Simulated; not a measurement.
# Hf (P6_3/mmc, 2 atoms in the cell) under biaxial strain in the (0001) plane, that of a and b

Aim: how do the optical modes of Hf (P6_3/mmc, 2 atoms in the cell) shift and split under this strain?

Calculated with an electronic-structure code; DFT PBEsol, scalar-relativistic, plane waves, PAW; PAW set soft_1.

### 1. Starting point

The structure is hexagonal, space group P6_3/mmc (No. 194). The conventional cell has a = 3.197 Å, b = 3.197 Å, c = 5.058 Å, α = 90.00°, β = 90.00°, γ = 120.00°. Nearest to Hf lie 12 Hf at 3.13 to 3.20 Å.

### 2. Relaxation

The cell and atoms are relaxed, since residual forces and stress would shift the frequencies.

Input file input.yaml:

```yaml
crystal:
  lattice:
    - [3.1967, 0.0, 0.0]
    - [-1.59835, 2.7684234083, 0.0]
    - [0.0, 0.0, 5.0578]
  atoms:
    - { symbol: Hf, position: [0.33333333, 0.66666667, 0.25] }
    - { symbol: Hf, position: [0.66666667, 0.33333333, 0.75] }
kpoints:
  mp_grid: { grid: [15, 15, 8] }
hamiltonian:
  xc: pbesol
  pseudopotentials: { kind: paw, paw: { folder: soft_1 }, xc_functional: pbe }
scf:
  occupations: { method: gaussian, width: 0.1 }
output:
  forces: true
  stress: true
  eigenvalues: true
  write_density: true
  write_potential: true
  elf: true
  volumetric_format: npy
relax:
  adjacent_minimum: "off"
  f_tol: 0.005
  max_steps: 80
  cell: { stress_tol: 0.05 }
```

Launch:

```
$ dft run input.yaml --threads 4 --pin off --max-ram 10240MiB --backend cpu --events-out ev --progress --plain --runs-dir out
```

Numbers of over 12 decimals in the logs are rounded to 6 here.

The log of the run:

```text
Engine: dft, x86_64-unknown-linux-gnu
Pseudopotentials: kind: paw
Pseudopotential: Hf, paw, valence charge 26, recommended cutoff 420 eV (normal), soft_1/Hf.paw
Functional definition: PBEsol
  exchange = pbesol_x
  correlation = pbesol_c
Crystal: 2 atoms, lattice volume = 44.761 Å³
Basis set: ecut = 420 eV, 881 PW (Γ), exchange–correlation on 48×48×72 points (8 copies of the dense FFT grid, shifted against one another)
Bands: 32, of which v1, the nominal top of the filled ones, is band 26 counted from 1 (25 counted from 0)
Symmetry: 24 space group operations
Space group: P63/mmc (ITA 194), of the structure as read, at distance tolerance 3.6e-5 Å
k-points: 135 of 1800
Non-local potential: Hf, projectors of the file, l = 0: 3, l = 1: 2, l = 2: 2, l = 3: 3
PAW form: soft (Blöchl's): semilocal exchange-correlation on the pseudo side does not see the compensation charge
PAW frozen core: Hf, regenerated for the run's functional, and the local potential with it (the file was generated under x = pbe(κ = 0.804, μ = 0.219515), c = pbe(β = 0.066725))
PAW one-centre angular grid: Hf, 590 points (default); XC on 64 Gauss nodes
Initial density: superposition of atomic densities (chi_scale 0.1, normalization cell)
Initial wavefunctions: pseudopotential atomic-orbital guess
Functional: x = pbesol(κ = 0.804, μ = 0.123457), c = pbesol(β = 0.046)
SCF iter   1: F=—  HF=-31197.848519 eV  |F-HF|=—  |Δ(HF+E_count)|=         —  Δρ=3.58e-2  dr2=7.03e-1  ethr=3.10e-3  ⟨swp⟩=5.4  Hψ=15011  notcnv=0  defer=1
preconditioner: auto → Kerker (q_TF=auto, 2.797 Å⁻¹)  [metal: Δε(μ)=0.023 eV  Ē_g=16.874 eV  σ=0.100 eV  W_gap=0.13  n_scr=22 (ndim 8)  ℏωp=38.5 eV  f_vac=0.000  D(μ)=1.33/eV (n_scr^D=8)]
SCF iter   2: F=—  HF=-31197.696457 eV  |F-HF|=—  |Δ(HF+E_count)|=   1.52e-1  Δρ=2.27e-2  dr2=2.79e-1  ethr=1.35e-3  ⟨swp⟩=3.1  Hψ=8592  notcnv=0  defer=167
SCF iter   3: F=—  HF=-31197.637250 eV  |F-HF|=—  |Δ(HF+E_count)|=   5.92e-2  Δρ=9.12e-3  dr2=4.49e-2  ethr=5.37e-4  ⟨swp⟩=2.1  Hψ=7415  notcnv=0  defer=166
SCF iter   4: F=—  HF=-31197.589043 eV  |F-HF|=—  |Δ(HF+E_count)|=   4.82e-2  Δρ=3.10e-3  dr2=2.13e-3  ethr=8.63e-5  ⟨swp⟩=2.1  Hψ=8372  notcnv=0  defer=166
SCF iter   5: F=—  HF=-31197.590271 eV  |F-HF|=—  |Δ(HF+E_count)|=   1.23e-3  Δρ=7.41e-4  dr2=2.49e-4  ethr=4.10e-6  ⟨swp⟩=2.3  Hψ=6543  notcnv=0  defer=162
SCF iter   6: F=—  HF=-31197.590495 eV  |F-HF|=—  |Δ(HF+E_count)|=   2.24e-4  Δρ=1.52e-4  dr2=8.26e-6  ethr=4.79e-7  ⟨swp⟩=2.1  Hψ=7708  notcnv=0  defer=162
SCF iter   7: F=—  HF=-31197.590504 eV  |F-HF|=—  |Δ(HF+E_count)|=   8.53e-6  Δρ=3.46e-5  dr2=5.33e-7  ethr=1.59e-8  ⟨swp⟩=2.5  Hψ=8080  notcnv=0  defer=162
SCF iter   8: F=-31197.590503 eV  HF=-31197.590503 eV  |F-HF|=9.86e-9  |Δ(HF+E_count)|=   7.33e-8  Δρ=6.81e-6  dr2=2.18e-8  ethr=1.92e-10  ⟨swp⟩=16.9  Hψ=40248  notcnv=0
SCF 1 converged in 8 iterations: F = -31197.590503 eV  dr2 = 2.18e-8
  Residual-converged pass: ⟨swp⟩=1.0  Hψ=4865  notcnv=0  max |occ|·‖R‖ = 7.1e-9 eV (tolerance 1.0e-8 eV)  dr2=2.18e-8  dr2_onsite=1.04e-8  max |Δocc| = 1.1e-10
  greatest PAW one-centre occupation: 0.998 electrons in one spin orbital (limit 2), on the Hf atom at site 1 (counted from 0), in its partial waves of l = 0
relax step   1: F+E_penalty+E_count = -31197.59050347 eV  Δ(F+E_penalty+E_count) = +0.000e0 eV  max|allowed force component| = 2.498e-16 eV/Å  Δτ_max = 0.0000 Å  P = -3.767 GPa  Ω = 44.761 Å³  (8 SCF iters, dr2 threshold 1.00e-7 eV, accepted)
Crystal: 2 atoms, lattice volume = 41.088 Å³
Basis set: ecut = 420 eV, 809 PW (Γ), exchange–correlation on 48×48×72 points (8 copies of the dense FFT grid, shifted against one another)
Initial density: handed on by an earlier stage of this run
Initial wavefunctions: those handed on with the density
iter 1 solved again at ethr=2.31e-6 eV; its pass at ethr=3.10e-3 eV (dr2=1.20e-3 eV) is discarded
SCF iter   1: F=—  HF=-31197.570990 eV  |F-HF|=—  |Δ(HF+E_count)|=         —  Δρ=2.78e-3  dr2=1.39e-3  ethr=2.31e-6  ⟨swp⟩=2.3  Hψ=24364  notcnv=0
preconditioner: auto → Kerker (q_TF=auto, 2.838 Å⁻¹)  [metal: Δε(μ)=0.013 eV  Ē_g=17.557 eV  σ=0.100 eV  W_gap=0.07  n_scr=22 (ndim 8)  ℏωp=40.1 eV  f_vac=0.000  D(μ)=1.44/eV (n_scr^D=8)]
SCF iter   2: F=—  HF=-31197.570393 eV  |F-HF|=—  |Δ(HF+E_count)|=   5.97e-4  Δρ=1.20e-3  dr2=3.18e-4  ethr=2.31e-6  ⟨swp⟩=2.0  Hψ=7348  notcnv=0
SCF iter   3: F=—  HF=-31197.570284 eV  |F-HF|=—  |Δ(HF+E_count)|=   1.09e-4  Δρ=6.62e-4  dr2=1.14e-4  ethr=6.12e-7  ⟨swp⟩=2.0  Hψ=6242  notcnv=0
SCF iter   4: F=—  HF=-31197.570266 eV  |F-HF|=—  |Δ(HF+E_count)|=   1.82e-5  Δρ=2.40e-4  dr2=2.24e-5  ethr=2.18e-7  ⟨swp⟩=2.0  Hψ=7858  notcnv=0
SCF iter   5: F=—  HF=-31197.570257 eV  |F-HF|=—  |Δ(HF+E_count)|=   9.13e-6  Δρ=3.34e-5  dr2=3.85e-7  ethr=4.31e-8  ⟨swp⟩=2.1  Hψ=5095  notcnv=0
SCF iter   6: F=—  HF=-31197.570258 eV  |F-HF|=—  |Δ(HF+E_count)|=   7.85e-7  Δρ=1.25e-5  dr2=9.80e-8  ethr=3.85e-10  ⟨swp⟩=11.4  Hψ=41594  notcnv=0
SCF iter   7: F=-31197.570258 eV  HF=-31197.570258 eV  |F-HF|=7.79e-10  |Δ(HF+E_count)|=   9.60e-8  Δρ=2.87e-6  dr2=3.03e-9  ethr=1.89e-10  ⟨swp⟩=9.4  Hψ=32467  notcnv=0
SCF 2 converged in 7 iterations: F = -31197.570258 eV  dr2 = 3.03e-9
relax step   2: F+E_penalty+E_count = -31197.57025755 eV  Δ(F+E_penalty+E_count) = +2.025e-2 eV  max|allowed force component| = 1.850e-17 eV/Å  Δτ_max = 0.0000 Å  P = +6.269 GPa  Ω = 41.088 Å³  energy of the carried Pulay correction = +1.211e-3 eV  (7 SCF iters, dr2 threshold 2.00e-7 eV, rejected (line search))
Crystal: 2 atoms, lattice volume = 43.308 Å³
Basis set: ecut = 420 eV, 845 PW (Γ), exchange–correlation on 48×48×72 points (8 copies of the dense FFT grid, shifted against one another)
iter 1 solved again at ethr=9.71e-7 eV; its pass at ethr=3.10e-3 eV (dr2=5.05e-4 eV) is discarded
SCF iter   1: F=—  HF=-31197.609849 eV  |F-HF|=—  |Δ(HF+E_count)|=         —  Δρ=1.76e-3  dr2=6.04e-4  ethr=9.71e-7  ⟨swp⟩=2.2  Hψ=23889  notcnv=0
preconditioner: auto → Kerker (q_TF=auto, 2.813 Å⁻¹)  [metal: Δε(μ)=0.028 eV  Ē_g=17.602 eV  σ=0.100 eV  W_gap=0.16  n_scr=22 (ndim 8)  ℏωp=39.1 eV  f_vac=0.000  D(μ)=1.49/eV (n_scr^D=8)]
SCF iter   2: F=—  HF=-31197.609595 eV  |F-HF|=—  |Δ(HF+E_count)|=   2.54e-4  Δρ=7.49e-4  dr2=1.29e-4  ethr=9.71e-7  ⟨swp⟩=2.0  Hψ=7428  notcnv=0
SCF iter   3: F=—  HF=-31197.609552 eV  |F-HF|=—  |Δ(HF+E_count)|=   4.30e-5  Δρ=4.03e-4  dr2=4.45e-5  ethr=2.49e-7  ⟨swp⟩=2.0  Hψ=6209  notcnv=0
SCF iter   4: F=—  HF=-31197.609538 eV  |F-HF|=—  |Δ(HF+E_count)|=   1.36e-5  Δρ=1.53e-4  dr2=9.53e-6  ethr=8.55e-8  ⟨swp⟩=2.0  Hψ=7870  notcnv=0
SCF iter   5: F=—  HF=-31197.609534 eV  |F-HF|=—  |Δ(HF+E_count)|=   3.77e-6  Δρ=2.87e-5  dr2=2.16e-7  ethr=1.83e-8  ⟨swp⟩=2.0  Hψ=4950  notcnv=0
SCF iter   6: F=—  HF=-31197.609533 eV  |F-HF|=—  |Δ(HF+E_count)|=   1.17e-6  Δρ=8.46e-6  dr2=4.87e-8  ethr=4.16e-10  ⟨swp⟩=2.4  Hψ=8006  notcnv=0
SCF iter   7: F=—  HF=-31197.609533 eV  |F-HF|=—  |Δ(HF+E_count)|=   5.24e-8  Δρ=2.02e-6  dr2=1.82e-9  ethr=9.36e-11  ⟨swp⟩=2.1  Hψ=7889  notcnv=0
SCF iter   8: F=—  HF=-31197.609533 eV  |F-HF|=—  |Δ(HF+E_count)|=  1.31e-10  Δρ=4.90e-7  dr2=6.46e-11  ethr=3.50e-12  ⟨swp⟩=2.7  Hψ=7468  notcnv=0
SCF iter   9: F=-31197.609533 eV  HF=-31197.609533 eV  |F-HF|=7.28e-12  |Δ(HF+E_count)|=    0.00e0  Δρ=1.05e-7  dr2=1.53e-12  ethr=1.00e-12  ⟨swp⟩=8.2  Hψ=26145  notcnv=0
SCF 3 converged in 9 iterations: F = -31197.609533 eV  dr2 = 1.53e-12
relax step   3: F+E_penalty+E_count = -31197.60953324 eV  Δ(F+E_penalty+E_count) = -1.903e-2 eV  max|allowed force component| = 1.480e-16 eV/Å  Δτ_max = 0.0000 Å  P = -0.241 GPa  Ω = 43.308 Å³  energy of the carried Pulay correction = +4.633e-4 eV  (9 SCF iters, accepted)
[...]
relax step   4: F+E_penalty+E_count = -31197.60963632 eV  Δ(F+E_penalty+E_count) = -1.031e-4 eV  max|allowed force component| = 1.735e-18 eV/Å  Δτ_max = 0.0000 Å  P = +0.010 GPa  Ω = 43.212 Å³  energy of the carried Pulay correction = +4.945e-4 eV  (3 SCF iters, dr2 threshold 2.00e-7 eV, accepted)
Initial wavefunctions: pseudopotential atomic-orbital guess (no wavefunctions were taken with the density)
iter 1 solved again at ethr=4.58e-9 eV; its pass at ethr=3.10e-3 eV (dr2=2.38e-6 eV) is discarded
SCF iter   1: F=—  HF=-31197.609183 eV  |F-HF|=—  |Δ(HF+E_count)|=         —  Δρ=4.32e-5  dr2=1.69e-7  ethr=4.58e-9  ⟨swp⟩=5.1  Hψ=33346  notcnv=0
preconditioner: auto → Kerker (q_TF=auto, 2.814 Å⁻¹)  [metal: Δε(μ)=0.033 eV  Ē_g=17.565 eV  σ=0.100 eV  W_gap=0.18  n_scr=22 (ndim 8)  ℏωp=39.1 eV  f_vac=0.000  D(μ)=1.48/eV (n_scr^D=8)]
SCF iter   2: F=—  HF=-31197.609171 eV  |F-HF|=—  |Δ(HF+E_count)|=   1.18e-5  Δρ=3.63e-5  dr2=2.69e-7  ethr=3.25e-10  ⟨swp⟩=3.2  Hψ=9780  notcnv=0
SCF iter   3: F=—  HF=-31197.609171 eV  |F-HF|=—  |Δ(HF+E_count)|=   5.97e-8  Δρ=1.97e-5  dr2=7.12e-8  ethr=3.25e-10  ⟨swp⟩=2.0  Hψ=7577  notcnv=0
SCF iter   4: F=—  HF=-31197.609171 eV  |F-HF|=—  |Δ(HF+E_count)|=   8.23e-9  Δρ=3.71e-6  dr2=3.84e-9  ethr=1.37e-10  ⟨swp⟩=3.0  Hψ=7826  notcnv=0
SCF iter   5: F=—  HF=-31197.609171 eV  |F-HF|=—  |Δ(HF+E_count)|=  6.55e-11  Δρ=8.68e-7  dr2=2.99e-10  ethr=7.39e-12  ⟨swp⟩=2.1  Hψ=7858  notcnv=0
SCF iter   6: F=—  HF=-31197.609171 eV  |F-HF|=—  |Δ(HF+E_count)|=  7.28e-11  Δρ=1.54e-7  dr2=1.38e-11  ethr=1.00e-12  ⟨swp⟩=7.0  Hψ=28085  notcnv=0
SCF iter   7: F=-31197.609171 eV  HF=-31197.609171 eV  |F-HF|=2.18e-11  |Δ(HF+E_count)|=  7.28e-12  Δρ=2.62e-8  dr2=3.24e-13  ethr=1.00e-12  ⟨swp⟩=6.6  Hψ=22884  notcnv=0
SCF 5 converged in 7 iterations: F = -31197.609171 eV  dr2 = 3.24e-13
relax step   5: F+E_penalty+E_count = -31197.60917074 eV  Δ(F+E_penalty+E_count) = +4.656e-4 eV  max|allowed force component| = 3.701e-17 eV/Å  Δτ_max = 0.0000 Å  P = +0.004 GPa  Ω = 43.212 Å³  stress off target by 1.26e-2 GPa  SCF on the basis re-selected at this cell (its energy is not comparable with the rows above)  (7 SCF iters)
basis re-selected at this cell: Δ(F+E_penalty+E_count) = +4.656e-4 eV, ΔP = -0.007 GPa vs the last step (what re-selecting the basis moved, of the pressure what is left beyond the Pulay correction that the steps carried, after the strain that the cell walked since its last selection, with what the two solves' SCF thresholds leave and, on support functions, any second-order correction that the steps lacked; it is no m [...]
SCF converged after 7 iterations
Free energy (F): -31197.609171 eV
Harris-Foulkes:  -31197.609171 eV  (|F-HF|=2.18e-11)
Internal energy: -31197.601750 eV  (E = F + TS)
E sigma→0 (E₀):  -31197.605460 eV
Entropy (-TS):   -0.007421 eV (-3.710 meV/atom)
Fermi energy:    18.713179 eV
--- Per-component energies (eV) ---
  E_band       = 14.756676
  E_kinetic    = 820.895060
  E_local      = -12450.525916  (includes V_loc(G=0)·N_el)
  E_nonlocal   = 129.165405
  E_hartree    = 6073.719060
  E_xc         = -529.936777
  E_vxc        = -510.096085  (∫ρ·V_xc dr)
  E_paw        = -15151.019590  (= ΣΔE_a)
  E_vpaw       = -122.120068  (= ΣTr[D̂ρ^β])
  E_aug_tail   = 0.000185  (compensation charges beyond the density's cutoff)
  E_ewald      = -10092.401288
  E_core_change = 2.502112  (= ΣΔE_core)
  E_smearing   = -0.007421  (= −TS)
  E_closure    = 0.000000  (closes the sum)
  Σ components = -31197.609171   (vs F -31197.609171, Δ=0.00e0)
--- Forces (eV/Å), atoms counted from 1 ---
  atom   1  Hf    -0.00000000    -0.00000000     0.00000000
  atom   2  Hf    -0.00000000     0.00000000    -0.00000000
  max |Σ_I F_I| component: 1.48e-16 eV/Å
--- Stress (GPa, compression-positive) ---
        0.011936       0.000000       0.000000
        0.000000       0.011936       0.000000
        0.000000       0.000000      -0.012625
  P = ⅓ Tr σ = 0.0037 GPa (0.037 kbar)
--- Band table (eV; the first three rows and the last of 135) ---
  k-point 0: bands = [... 22 lower, 11.2017, 14.8783, 19.5060, 19.8690, 19.8690, 20.1711, 20.7312, 20.7312, ... 2 higher]
  k-point 1: bands = [... 22 lower, 11.3523, 14.8130, 19.2803, 19.7815, 19.7815, 20.0407, 20.6052, 20.6052, ... 2 higher]
  k-point 2: bands = [... 22 lower, 11.7869, 14.5551, 18.8670, 19.6564, 19.6564, 19.6925, 20.3107, 20.3107, ... 2 higher]
  k-point 134: bands = [... 22 lower, 16.8657, 16.8657, 17.1973, 17.1973, 18.5575, 18.5575, 21.2774, 21.2774, ... 2 higher]
--- Relaxed structure (4 steps of the walk, 3 accepted, 1 SCFs on fresh bases) ---
  F+E_penalty+E_count = -31197.60917074 eV   max|allowed force component| = 3.701e-17 eV/Å   (the final SCF, on the basis selected at the relaxed cell)
  cell:  # Å, volume = 43.2121 Å³
    - [3.160221, 0, 0.0]
    - [-1.580111, 2.736832, -1.2084311929401546e-18]
    - [0.0, -2.2077559629617855e-18, 4.996202]
  atoms:
    - { symbol: Hf, position: [0.333333, 0.666667, 0.25] }
    - { symbol: Hf, position: [0.666667, 0.333333, 0.750000] }
```

Wall time 44 s (4 threads of Intel Xeon at 2.50GHz (Skylake/Cascade Lake), shared host); peak memory 0.51 GiB; 1.9 min of CPU time.

Step by step:

```csv
step,energy less that of the first step (eV),largest force component (eV/Å),pressure (GPa),volume (Å³)
1,0.0000,0.0000,-3.77,44.76
2,0.0202,0.0000,6.27,41.09
3,-0.0190,0.0000,-0.24,43.31
4,-0.0191,0.0000,0.01,43.21
5*,-0.0187,0.0000,0.00,43.21
```

Relaxation steps marked * repeat the geometry before them on a plane-wave basis chosen anew for their cell, so energy and pressure can jump there. Relaxation step 2 was tried and not accepted.

The run keeps the 24 symmetry operations that it works with, so distortions that break them were not tested.

```csv
"conventional cell, symmetrised",before,after,change
a (Å),3.197,3.160,-1.1 %
b (Å),3.197,3.160,-1.1 %
c (Å),5.058,4.996,-1.2 %
volume (Å³/atom),22.38,21.61,-3.5 %
```

The relaxed structure:

```xyz
2
Lattice="3.1602 0.0000 0.0000 -1.5801 2.7368 0.0000 0.0000 0.0000 4.9962" Properties=species:S:1:pos:R:3 pbc="T T T"
Hf    0.0000    1.8246    1.2491
Hf    1.5801    0.9123    3.7472
```

Numbers from this step:

- pressure: 0.003749 GPa
- volume per atom: 21.61 Å³
- gap on the k-mesh: 0 eV

Valence density in the ac plane at fractional y = 0.333, with atoms of Hf within 0.2 Å of it. It is the smooth field of the valence electrons, not physical close to the nuclei.

Ten steps, logarithmic in the rise over the least value, from '0' (0 e/Å³) to '9' (54 e/Å³):
```
0000000000000000
0000000011221100
0000000123443210
0000001245776421
0000001357898641
0000001368999742
0000001368998642
0000001256887531
0000000134555321
0000000012332110
0000000001111000
0000000000000000
0000000000000000
0000000000000000
0000000000000000
0000000000000000
0111100000000000
0111110000000000
0111110000000000
0111110000000000
0011000000000000
0000000000000000
0000000000000000
0000000000000000
0000000000000000
```
Columns run along a (3.2 Å), rows up along c (5.0 Å). Atoms in or near the plane, at fractional coordinates: Hf at (0.67, 0.75).

ELF in the ac plane at fractional y = 0.333, with atoms of Hf within 0.2 Å of it. It is the smooth field of the valence electrons, not physical close to the nuclei.

Ten even steps from '0' (0.14) to '9' (0.86):
```
1344320000111000
0244310013444200
0133200147887520
0022101479999852
0012002689999973
1011003799999984
1011003699999974
0022102589999863
0123100368998741
0234200035665310
1344310001232100
2333321000000001
2222222222222222
1000011244555432
0000001246776531
0000000146777520
0122100136776410
0233210135776410
1233310135776410
0122210135776410
0011100136777420
0000000246776520
0000001245666531
1111112233333332
2233222111111111
```
Columns run along a (3.2 Å), rows up along c (5.0 Å). Atoms in or near the plane, at fractional coordinates: Hf at (0.67, 0.75).

Electrostatic potential energy in the ac plane at fractional y = 0.333, with atoms of Hf within 0.2 Å of it. With pseudopotentials it is smooth inside the atoms' cores, unlike the true potential.

Values in eV, 22 rows by 16 columns, each cell a mean:
```
 18  19  20  20  19  18  16  14  11   8   6   6   7  10  13  16
 16  18  19  20  19  17  13   8   2  -4  -7  -8  -5   0   6  12
 13  17  19  19  18  14   9   0  -9 -14 -15 -15 -15 -11  -4   6
 10  15  18  18  16  12   4  -8 -15 -14 -10 -10 -13 -16 -11   0
  8  14  17  17  15  10   0 -12 -15 -10  -2  -1  -7 -15 -14  -4
  8  14  17  17  15  10   0 -12 -16  -9  -1   0  -6 -14 -15  -4
  9  15  18  18  16  12   3  -9 -16 -14  -9  -8 -12 -15 -12  -1
 13  17  18  19  17  14   8  -1 -10 -15 -15 -15 -15 -13  -5   5
 16  18  19  19  19  16  13   8   1  -5  -8  -9  -7  -1   6  11
 17  19  20  20  19  18  16  14  10   7   5   5   6   9  13  15
 18  19  19  19  19  18  18  17  16  15  14  14  14  15  16  17
 18  17  17  17  17  17  18  18  18  18  18  18  18  18  18  18
 16  14  14  13  14  15  17  18  19  19  20  20  20  19  18  17
 13  11   9   8  10  12  14  17  19  20  20  20  20  19  18  15
 10   6   3   3   5   8  12  15  18  20  20  20  20  19  17  13
  8   3   0  -1   1   5  10  14  17  19  20  20  20  18  16  12
  8   3   0  -1   1   5  10  14  17  19  20  20  20  18  16  12
 10   6   3   2   4   8  12  15  18  20  20  20  20  19  16  13
 12  10   8   8   9  11  14  16  18  20  20  20  20  19  17  15
 15  14  13  13  13  15  16  18  19  20  20  20  20  19  18  17
 17  17  16  16  17  17  18  18  18  18  18  18  19  18  18  18
 18  19  19  19  19  18  18  17  16  15  15  15  15  16  17  18
```
Columns run along a (3.2 Å; values clipped at the 3rd and 97th percentile), rows up along c (5.0 Å). Atoms in or near the plane, at fractional coordinates: Hf at (0.67, 0.75).

In this step the volume went from 22.38 to 21.61 Å³/atom.

### 3. Tight relaxation

Phonons need small forces and stress, so the relaxation is finished with tight tolerances on 15×15×8 k points.

input.yaml, the sections that differ from step 2:

```yaml
crystal:
  lattice:
    - [3.1602214804, 0.0, 0.0]
    - [-1.5801107402, 2.7368320836, 0.0]
    - [0.0, 0.0, 4.9962019126]
  atoms:
    - { symbol: Hf, position: [0.3333333333, 0.6666666667, 0.25] }
    - { symbol: Hf, position: [0.6666666667, 0.3333333333, 0.75] }
scf:
  occupations: { method: methfessel_paxton, width: 0.2 }
output:
  forces: true
  stress: true
  eigenvalues: true
relax:
  adjacent_minimum: "off"
  f_tol: 0.001
  max_steps: 60
  cell: { stress_tol: 0.01 }
# kpoints, hamiltonian: as in step 2
```

The log of the run:

```text
[...]
Crystal: 2 atoms, lattice volume = 43.212 Å³
Basis set: ecut = 420 eV, 845 PW (Γ), exchange–correlation on 48×48×72 points (8 copies of the dense FFT grid, shifted against one another)
Bands: 32, of which v1, the nominal top of the filled ones, is band 26 counted from 1 (25 counted from 0)
Symmetry: 24 space group operations
[...]
k-points: 135 of 1800
[...]
k-point 134: bands = [... 22 lower, 16.8660, 16.8660, 17.1975, 17.1975, 18.5587, 18.5587, 21.2786, 21.2786, ... 2 higher]
--- Relaxed structure (3 steps of the walk, 3 accepted, 1 SCFs on fresh bases) ---
[...]
cell:  # Å, volume = 43.2105 Å³
    - [3.160422, 0.0, 0]
    - [-1.580211, 2.737006, 0]
    - [0.0, 0, 4.995380]
  atoms:
    - { symbol: Hf, position: [0.333333, 0.666667, 0.25] }
    - { symbol: Hf, position: [0.666667, 0.333333, 0.750000] }
[key lines of the parts left out:]
SCF converged after 6 iterations
Free energy (F): -31197.604493 eV
Fermi energy:    18.722718 eV
P = ⅓ Tr σ = -0.0014 GPa (-0.014 kbar)
```

Wall time 31 s (4 threads); peak memory 0.49 GiB.

Little changed from the start: no atom moved by 0.005 Å and no cell edge by 0.1 %.

This step gave:

```
pressure : -0.001358 GPa
```

The forces vanish by symmetry and the pressure is -0.001 GPa, within the tolerances set. The cell now holds 21.61 Å³/atom.

[end of part 1 of 2]

[Logs are printed without paths, hosts, clocks, repeated set-up lines and the standing remarks that a program may print on its own settings, such as how far it seeks lower states.]

[Hosts, paths, dates, database ids (printed as entryN), source tags and the programs' standing remarks are cut or masked in the printed files.]
